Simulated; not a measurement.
# BaLiCl3 (built on the sites of a database entry of BaLiF3): cost and accuracy of phonon frequencies

Wanted: the same phonon run on BaLiCl3 (built on the sites of a database entry of BaLiF3) at several levels of theory.

Calculated with an electronic-structure code; DFT PBEsol, scalar-relativistic, plane waves, PAW, in the first sound run; inputs show where later runs differ.

The structure was built from a prototype and need not be the compound's stable phase.

## (1) Starting point

It takes space group Pm-3m (No. 221, cubic). Conventional cell: a = 4.195 Å, b = 4.195 Å, c = 4.195 Å, α = 90.00°, β = 90.00°, γ = 90.00°. Nearest to Ba lie 12 Cl at 2.97 Å. Li has 6 Cl at 2.10 Å nearest. Nearest to Cl lie 2 Li at 2.10 Å and 4 Ba at 2.97 Å. Farther neighbours and most contacts between anions are not listed.

## (2) Rough relaxation

A rough relaxation comes first, because large forces or stress need no tight tolerances yet.

input.yaml reads:

```yaml
crystal:
  lattice:
    - [4.19539, 0.0, 0.0]
    - [0.0, 4.19539, 0.0]
    - [0.0, 0.0, 4.19539]
  atoms:
    - { symbol: Ba, position: [0.0, 0.0, 0.0] }
    - { symbol: Li, position: [0.5, 0.5, 0.5] }
    - { symbol: Cl, position: [0.0, 0.5, 0.5] }
    - { symbol: Cl, position: [0.5, 0.5, 0.0] }
    - { symbol: Cl, position: [0.5, 0.0, 0.5] }
kpoints:
  mp_grid: { grid: [6, 6, 6] }
hamiltonian:
  xc: pbesol
scf:
  occupations: { method: gaussian, width: 0.1 }
output:
  forces: true
  stress: true
  eigenvalues: true
relax:
  adjacent_minimum: "off"
  f_tol: 0.05
  max_steps: 80
  cell: { stress_tol: 0.5 }
```

The run is started by

```bash
dft run input.yaml --threads 4 --pin off --max-ram 14336MiB --backend cpu --events-out ev --progress --plain --runs-dir out
```

Numbers of over 12 decimals in the logs are rounded to 6 here.

The program printed:

```text
The last accepted step is kept in <dir> (removed where the run ends without a failure and the disk answers)
Engine: dft, aarch64-unknown-linux-gnu
Pseudopotentials: kind: paw
Pseudopotential: Ba, paw, valence charge 10, recommended cutoff 420 eV (normal), Ba.paw
Pseudopotential: Li, paw, valence charge 3, recommended cutoff 420 eV (normal), Li.paw
[...]
F+E_penalty+E_count = -9259.18351989 eV   max|allowed force component| = 3.261e-30 eV/Å   (the final SCF, on the basis selected at the relaxed cell)
  cell:  # Å, volume = 109.4989 Å³
    - [4.784133, 0, 0]
    - [0, 4.784133, 0.0]
    - [0, 0.0, 4.784133]
  atoms:
    - { symbol: Ba, position: [0, 0, 0] }
    - { symbol: Li, position: [0.5, 0.5, 0.5] }
    - { symbol: Cl, position: [0, 0.5, 0.5] }
    - { symbol: Cl, position: [0.5, 0.5, 0] }
    - { symbol: Cl, position: [0.5, 0, 0.5] }
[key lines of the parts left out:]
SCF converged after 5 iterations
Free energy (F): -9259.183520 eV
Fermi energy:    6.797071 eV
P = ⅓ Tr σ = 0.1955 GPa (1.955 kbar)
```

The job ended after 4.8 s (4 threads of Arm Neoverse V1, shared host; peak memory 0.42 GiB; 17 s of CPU time).

Step by step:

```
step  energy less that of the first step (eV)  largest force component (eV/Å)  pressure (GPa)  volume (Å³)
   1                                   0.0000                          0.0000           38.47        73.84
   2                                  -1.9145                          0.0000           17.86        85.18
   3                                  -2.7894                          0.0000            6.08        97.55
   4                                  -2.9726                          0.0000            1.66       105.43
   5                                  -2.9923                          0.0000           -0.04       109.50
  6*                                  -3.0088                          0.0000            0.20       109.50
```

Relaxation steps marked * repeat the geometry before them on a plane-wave basis chosen anew for their cell, so energy and pressure can jump there.

The run keeps the 48 symmetry operations that it works with, so distortions that break them were not tested.

```
     cell as run  before  after   change
           a (Å)   4.195  4.784  +14.0 %
           b (Å)   4.195  4.784  +14.0 %
           c (Å)   4.195  4.784  +14.0 %
volume (Å³/atom)   14.77  21.90  +48.3 %
```

Final coordinates:

```xyz
5
Lattice="4.7841 0.0000 0.0000 0.0000 4.7841 0.0000 0.0000 0.0000 4.7841" Properties=species:S:1:pos:R:3 pbc="T T T"
Ba    0.0000    0.0000    0.0000
Li    2.3921    2.3921    2.3921
Cl    0.0000    2.3921    2.3921
Cl    2.3921    2.3921    0.0000
Cl    2.3921    0.0000    2.3921
```

This step gave:

| Property | Result |
| --- | --- |
| pressure | 0.1955 GPa |
| gap on the k-mesh | 4.146 eV |
| volume per atom | 21.90 Å³ |
| direct gap on mesh | 4.199 eV |

In this step the volume went from 14.77 to 21.90 Å³/atom.

## (3) Bringing the structure to rest

Harmonic phonons are second derivatives at a point where the forces vanish, and they are wanted at zero stress, so atoms and cell are relaxed first.

input.yaml reads:

```yaml
crystal:
  lattice:
    - [4.7841330994, 0.0, 0.0]
    - [0.0, 4.7841330994, 0.0]
    - [0.0, 0.0, 4.7841330994]
  atoms:
    - { symbol: Ba, position: [0.0, 0.0, 0.0] }
    - { symbol: Li, position: [0.5, 0.5, 0.5] }
    - { symbol: Cl, position: [0.0, 0.5, 0.5] }
    - { symbol: Cl, position: [0.5, 0.5, 0.0] }
    - { symbol: Cl, position: [0.5, 0.0, 0.5] }
kpoints:
  mp_grid: { grid: [4, 4, 4] }
hamiltonian:
  xc: pbesol
scf:
  occupations: { method: gaussian, width: 0.02 }
output:
  forces: true
  stress: true
  eigenvalues: true
relax:
  adjacent_minimum: "off"
  f_tol: 0.005
  max_steps: 80
  cell: { stress_tol: 0.05 }
```

The program printed:

```text
[...]
Crystal: 5 atoms, lattice volume = 109.499 Å³
Basis set: ecut = 420 eV, 2103 PW (Γ), exchange–correlation on 64×64×64 points (8 copies of the dense FFT grid, shifted against one another)
Bands: 22, of which v1, the nominal top of the filled ones, is band 17 counted from 1 (16 counted from 0)
Symmetry: 48 space group operations
[...]
k-points: 10 of 64
[...]
--- Relaxed structure (2 steps of the walk, 2 accepted, 1 SCFs on fresh bases) ---
[...]
cell:  # Å, volume = 109.9837 Å³
    - [4.791182, 0.0, 0]
    - [0, 4.791182, 0.0]
    - [0, 0.0, 4.791182]
  atoms:
    - { symbol: Ba, position: [0, 0, 0] }
    - { symbol: Li, position: [0.5, 0.5, 0.5] }
    - { symbol: Cl, position: [0, 0.5, 0.5] }
    - { symbol: Cl, position: [0.5, 0.5, 0] }
    - { symbol: Cl, position: [0.5, 0, 0.5] }
[key lines of the parts left out:]
SCF converged after 6 iterations
Free energy (F): -9259.183671 eV
Fermi energy:    6.750324 eV
P = ⅓ Tr σ = 0.0235 GPa (0.235 kbar)
```

Elapsed: 2.5 s, on 4 threads; peak memory 0.41 GiB.

The steps of the relaxation:

```
step  energy less that of the first step (eV)  largest force component (eV/Å)  pressure (GPa)  volume (Å³)
   1                                   0.0000                          0.0000            0.20       109.50
   2                                  -0.0003                          0.0000            0.02       109.98
  3*                                  -0.0003                          0.0000            0.02       109.98
```

Relaxation steps marked * repeat the geometry before them on a plane-wave basis chosen anew for their cell, so energy and pressure can jump there.

Forces are held to the 48 operations that the run works with; a distortion that breaks them can't arise in this run.

```
conventional cell, symmetrised  before  after  change
                         a (Å)   4.784  4.791  +0.1 %
                         b (Å)   4.784  4.791  +0.1 %
                         c (Å)   4.784  4.791  +0.1 %
              volume (Å³/atom)   21.90  22.00  +0.4 %
```

Final coordinates:

```cif
data_structure
_symmetry_space_group_name_H-M 'P 1'
_symmetry_Int_Tables_number 1
_cell_length_a 4.7912
_cell_length_b 4.7912
_cell_length_c 4.7912
_cell_angle_alpha 90.000
_cell_angle_beta 90.000
_cell_angle_gamma 90.000
_cell_volume 109.98
loop_
_atom_site_label
_atom_site_type_symbol
_atom_site_fract_x
_atom_site_fract_y
_atom_site_fract_z
_atom_site_occupancy
Ba1 Ba 0.00000 0.00000 0.00000 1
Li2 Li 0.50000 0.50000 0.50000 1
Cl3 Cl 0.00000 0.50000 0.50000 1
Cl4 Cl 0.50000 0.50000 0.00000 1
Cl5 Cl 0.50000 0.00000 0.50000 1
```

A gap read on the k-mesh alone can miss the band edges.

Numbers from this step:

| Quantity | Value |
| --- | --- |
| pressure | 0.02347 GPa |
| gap on the k-mesh | 4.149 eV |
| volume per atom | 22.00 Å³ |
| direct gap on mesh | 4.203 eV |

In this step the volume went from 21.90 to 22.00 Å³/atom.

## (4) Tight relaxation

Phonons need a cell at rest on their own settings, so the relaxation is repeated with tight tolerances on forces and stress, using the mesh and the filling of the phonon run that follows.

input.yaml reads:

```yaml
crystal:
  lattice:
    - [4.7911824991, 0.0, 0.0]
    - [0.0, 4.7911824991, 0.0]
    - [0.0, 0.0, 4.7911824991]
  atoms:
    - { symbol: Ba, position: [0.0, 0.0, 0.0] }
    - { symbol: Li, position: [0.5, 0.5, 0.5] }
    - { symbol: Cl, position: [0.0, 0.5, 0.5] }
    - { symbol: Cl, position: [0.5, 0.5, 0.0] }
    - { symbol: Cl, position: [0.5, 0.0, 0.5] }
kpoints:
  mp_grid: { grid: [4, 4, 4] }
hamiltonian:
  xc: pbesol
scf:
  occupations: { method: fixed }
output:
  forces: true
  stress: true
  eigenvalues: true
relax:
  adjacent_minimum: "off"
  f_tol: 0.001
  max_steps: 60
  cell: { stress_tol: 0.01 }
```

The program printed:

```text
[...]
Crystal: 5 atoms, lattice volume = 109.984 Å³
Basis set: ecut = 420 eV, 2109 PW (Γ), exchange–correlation on 72×72×72 points (8 copies of the dense FFT grid, shifted against one another)
Bands: 22, of which v1, the nominal top of the filled ones, is band 17 counted from 1 (16 counted from 0)
Symmetry: 48 space group operations
[...]
k-points: 10 of 64
[...]
--- Relaxed structure (2 steps of the walk, 2 accepted, 1 SCFs on fresh bases) ---
[...]
cell:  # Å, volume = 110.0421 Å³
    - [4.792032, 0, 0]
    - [0, 4.792032, 0.0]
    - [0, 0.0, 4.792032]
  atoms:
    - { symbol: Ba, position: [0, 0, 0] }
    - { symbol: Li, position: [0.5, 0.5, 0.5] }
    - { symbol: Cl, position: [0, 0.5, 0.5] }
    - { symbol: Cl, position: [0.5, 0.5, 0] }
    - { symbol: Cl, position: [0.5, 0, 0.5] }
[key lines of the parts left out:]
SCF converged after 8 iterations
Free energy (F): -9259.183675 eV
Fermi energy:    4.670161 eV
P = ⅓ Tr σ = 0.0028 GPa (0.028 kbar)
```

The job ended after 2.2 s (4 threads; peak memory 0.4 GiB).

Little changed from the start: no atom moved by 0.005 Å and no cell edge by 0.1 %.

This step gave:

* pressure: 0.002833 GPa
* volume per atom: 22.01 Å³

The forces vanish by symmetry and the pressure is 0.003 GPa, within the tolerances set. The cell now holds 22.01 Å³/atom.

(Continued in part 2 of 5.)

[Logs are printed without paths, hosts, clocks, repeated set-up lines and the standing remarks that a program may print on its own settings, such as how far it seeks lower states.]

[Hosts, paths, dates, database ids (printed as entryN), source tags and the programs' standing remarks are cut or masked in the printed files.]
